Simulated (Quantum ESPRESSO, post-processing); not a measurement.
# Complex bands of Na2S (antifluorite type) under compression and tension, part 2 of 2

Aim: the equilibrium lattice constant of Na2S (antifluorite type), and how gap and tunnelling decay along [001] change around it.

Quantum ESPRESSO 7.5; plane-wave DFT, PBE, GBRV ultrasoft pseudopotentials.

So far. Step 6 (SCF with pw.x, a = 6.57 Å): The run needed 11 iterations to bring the estimated error under 1e-09 Ry.

The structure was built from a prototype and need not be the compound's stable phase.

### Step 9. Complex bands with pwcond.x, a = 6.767 Å

a3.cbs.in reads:

```
&inputcond
  outdir = './out'
  prefixl = 'a3.scf'
  band_file = 'a3.cbs'
  ikind = 0
  ewind = 4.0
  epsproj = 1e-05
  nz1 = 7
  energy0 = 7.02
  denergy = -0.27
/
3
  0.00000000 0.00000000 1.00000000
  0.50000000 0.00000000 1.00000000
  0.50000000 0.50000000 1.00000000
31
```

Launch:

```bash
$ OMP_NUM_THREADS=1 mpirun -n 4 pwcond.x -in a3.cbs.in > a3.cbs.out
```

Elapsed: 1.7 min, on 4 MPI ranks of AMD EPYC 9R45, shared host; peak memory 0.42 GiB; 6.7 min of CPU time.

Read from the output:

```
peak of the smallest κ at the zone centre : 0.216 Å⁻¹
peak of the smallest κ at (1/2, 0)        : 0.447 Å⁻¹
peak of the smallest κ at (1/2, 1/2)      : 0.459 Å⁻¹
```

K across = (0, 0) in the cell's reciprocal vectors; values within 0.0025 1/Å of each other count once, columns are sorted by size at each energy, a dash where no further value was kept. Table of Im kz of the slowest decaying states by energy, zero at the highest filled level of the SCF mesh:

```csv
energy (eV),decay 1 (Å⁻¹),decay 2 (Å⁻¹),decay 3 (Å⁻¹)
-1.08,0.683,0.69,1.21
-0.81,0.547,0.69,1.19
-0.54,0.321,0.685,1.17
-0.27,0.677,1.15,1.46
0.00,0.013,0.021,0.666
0.27,0.157,0.401,0.653
0.54,0.198,0.52,0.638
0.81,0.215,0.592,0.62
1.08,0.216,0.6,0.64
1.35,0.205,0.578,0.675
1.62,0.18,0.554,0.7
1.89,0.137,0.527,0.719
2.16,0.027,0.497,0.732
2.43,0.464,0.74,0.887
2.70,0.425,0.745,0.854
3.24,0.321,0.746,0.781
3.51,0.24,0.741,1.22
3.78,0.027,0.698,0.736
4.05,0.089,0.651,0.728
4.32,0.166,0.599,0.717
4.59,0.196,0.541,0.704
4.86,0.21,0.473,0.687
5.13,0.213,0.392,0.668
5.40,0.208,0.284,0.644
5.67,0.068,0.196,0.616
5.94,0.176,0.581,0.875
6.21,0.145,0.538,0.838
6.48,0.091,0.484,0.801
6.75,0.415,0.766,0.802
7.02,0.322,0.733,0.755
```

### Step 10. Self-consistent run, a = 6.964 Å

a4.scf.in reads:

```
&control
  prefix = 'a4.scf'
  outdir = './out'
  pseudo_dir = './pseudo'
  calculation = 'scf'
  tprnfor = .true.
/
&system
  ibrav = 0
  nat = 6
  ntyp = 2
  ecutwfc = 40
  ecutrho = 200
  occupations = 'fixed'
  nbnd = 28
/
&electrons
  conv_thr = 1e-09
  mixing_beta = 0.6
  electron_maxstep = 120
/
ATOMIC_SPECIES
  S   32.0600  s_pbe_v1.4.uspp.F.UPF
  Na  22.9898  na_pbe_v1.5.uspp.F.UPF
CELL_PARAMETERS angstrom
  4.92429162418312 0.00000000000000 0.00000000000000
  0.00000000000000 4.92429162418312 0.00000000000000
  0.00000000000000 0.00000000000000 6.96400000000000
ATOMIC_POSITIONS crystal
  S   0.000000000000 0.000000000000 0.000000000000
  Na  0.500000000000 0.000000000000 0.250000000000
  Na  0.000000000000 0.500000000000 0.250000000000
  S   0.500000000000 0.500000000000 0.500000000000
  Na  0.500000000000 0.000000000000 0.750000000000
  Na  0.000000000000 0.500000000000 0.750000000000
K_POINTS automatic
  6 6 4 0 0 0
```

Launch:

```bash
$ OMP_NUM_THREADS=1 mpirun -n 4 pw.x -nk 4 -in a4.scf.in > a4.scf.out
```

It took 9.6 s on 4 MPI ranks; peak memory 0.5 GiB.

Numbers from this step:

```
free energy                          : -5850.8485 eV
valence top, on the run's zero       : 0.8931 eV
conduction bottom, on the run's zero : 2.819 eV
gap by band count                    : 1.926 eV
```

### Step 11. Complex band structure, a = 6.964 Å

a4.cbs.in, as its differences from the input of step 9:

```diff
@@ -2,4 +2,4 @@
   outdir = './out'
-  prefixl = 'a3.scf'
-  band_file = 'a3.cbs'
+  prefixl = 'a4.scf'
+  band_file = 'a4.cbs'
   ikind = 0
```

Launch:

```bash
$ OMP_NUM_THREADS=1 mpirun -n 4 pwcond.x -in a4.cbs.in > a4.cbs.out
```

The job ended after 1.9 min (4 MPI ranks; peak memory 0.44 GiB; 7.5 min of CPU time).

Read from the output:

```
peak of the smallest κ at the zone centre : 0.204 Å⁻¹
energy of the peak at the zone centre     : 0.81 eV
peak of the smallest κ at (1/2, 0)        : 0.435 Å⁻¹
peak of the smallest κ at (1/2, 1/2)      : 0.46 Å⁻¹
```

K across = (0, 0) in the cell's reciprocal vectors; values within 0.0025 1/Å of each other count once, columns are sorted by size at each energy, a dash where no further value was kept. The Im kz of the slowest decaying states by energy, zero at the highest filled level of the SCF mesh:

```csv
energy (eV),decay 1 (Å⁻¹),decay 2 (Å⁻¹),decay 3 (Å⁻¹)
-1.08,0.676,0.695,1.19
-0.81,0.566,0.681,1.17
-0.27,0.672,1.13,1.44
0.00,0.013,0.018,0.663
0.54,0.192,0.522,0.635
0.81,0.204,0.593,0.618
1.35,0.18,0.577,0.675
1.62,0.141,0.553,0.7
1.89,0.052,0.527,0.717
2.43,0.463,0.738,0.854
2.70,0.423,0.743,0.818
3.24,0.316,0.74,0.743
3.51,0.226,0.696,0.739
4.05,0.158,0.597,0.725
4.32,0.196,0.538,0.714
4.59,0.212,0.47,0.7
5.13,0.211,0.281,0.663
5.40,0.065,0.198,0.636
5.94,0.141,0.56,0.78
6.21,0.076,0.505,0.744
6.75,0.331,0.68,0.763
7.02,0.161,0.651,0.714
```

### Step 12. The series side by side

Energy, gap and decay by lattice constant:

```csv
a (Å),energy over the lowest (eV a cell),gap on the mesh (eV),slowest κ at mid-gap (1/Å),at k across,peak of κ at the zone centre (1/Å)
6.176,0.513,3.11,0.259,the zone centre,0.261
6.373,0.119,2.75,0.244,the zone centre,0.245
6.570,0.000,2.44,0.228,the zone centre,0.231
6.767,0.085,2.17,0.216,the zone centre,0.216
6.964,0.322,1.93,0.202,the zone centre,0.204
```

### Step 13. The arithmetic

Through 10 Å of barrier T ∝ exp(−2κd) is exp(−20 × 0.259) = 0.0056 at a = 6.176 Å and exp(−20 × 0.202) = 0.018 at 6.964 Å, interfaces aside.

### Step 14. Summary of results

| Item | Value |
| --- | --- |
| lattice constant of least energy | 6.577 Å |
| at a = 6.176 Å: gap, slowest decay at mid-gap | 3.11 eV, 0.259 1/Å |
| at a = 6.373 Å: gap, slowest decay at mid-gap | 2.75 eV, 0.244 1/Å |
| at a = 6.570 Å: gap, slowest decay at mid-gap | 2.44 eV, 0.228 1/Å |
| at a = 6.767 Å: gap, slowest decay at mid-gap | 2.17 eV, 0.216 1/Å |
| at a = 6.964 Å: gap, slowest decay at mid-gap | 1.93 eV, 0.202 1/Å |

In words: At a = 6.570 Å, the point nearest the energy minimum, the gap is 2.44 eV and the slowest state decays with κ = 0.228 1/Å at mid-gap (PBE, GBRV ultrasoft). A third-order Birch-Murnaghan fit puts the least energy at a = 6.577 Å. As the lattice grows from 6.18 to 6.96 Å the gap falls (3.11 to 1.93 eV) and the slowest decay at mid-gap falls (0.259 to 0.202 1/Å). Of the three points across the current, the slowest decay belongs to the zone centre throughout. In a two-band model κ at mid-gap is 0.5123 √(m* E_g/4) with m* in electron masses; the values here ask for m* of 0.32 to 0.33, while κ/E_g runs from 0.084 to 0.105 1/(Å eV). κ at mid-gap is interpolated between grid points. Where the gap is indirect this mass is a fitting number, not a band mass. The structure type is imposed. Only three points across the current were solved, and the gap is that of the SCF mesh. A semilocal gap is too small, and so are decay constants deep inside it.

[Logs are printed without paths, hosts, clocks, repeated set-up lines and the standing remarks that a program may print on its own settings, such as how far it seeks lower states.]

[Hosts, paths, dates, database ids (printed as entryN), source tags and the programs' standing remarks are cut or masked in the printed files.]

[Maps of the electrostatic potential energy from the unnamed code leave out the sawtooth potential of an applied field or a dipole correction, so their vacuum need not be flat; planar profiles and work functions include it.]
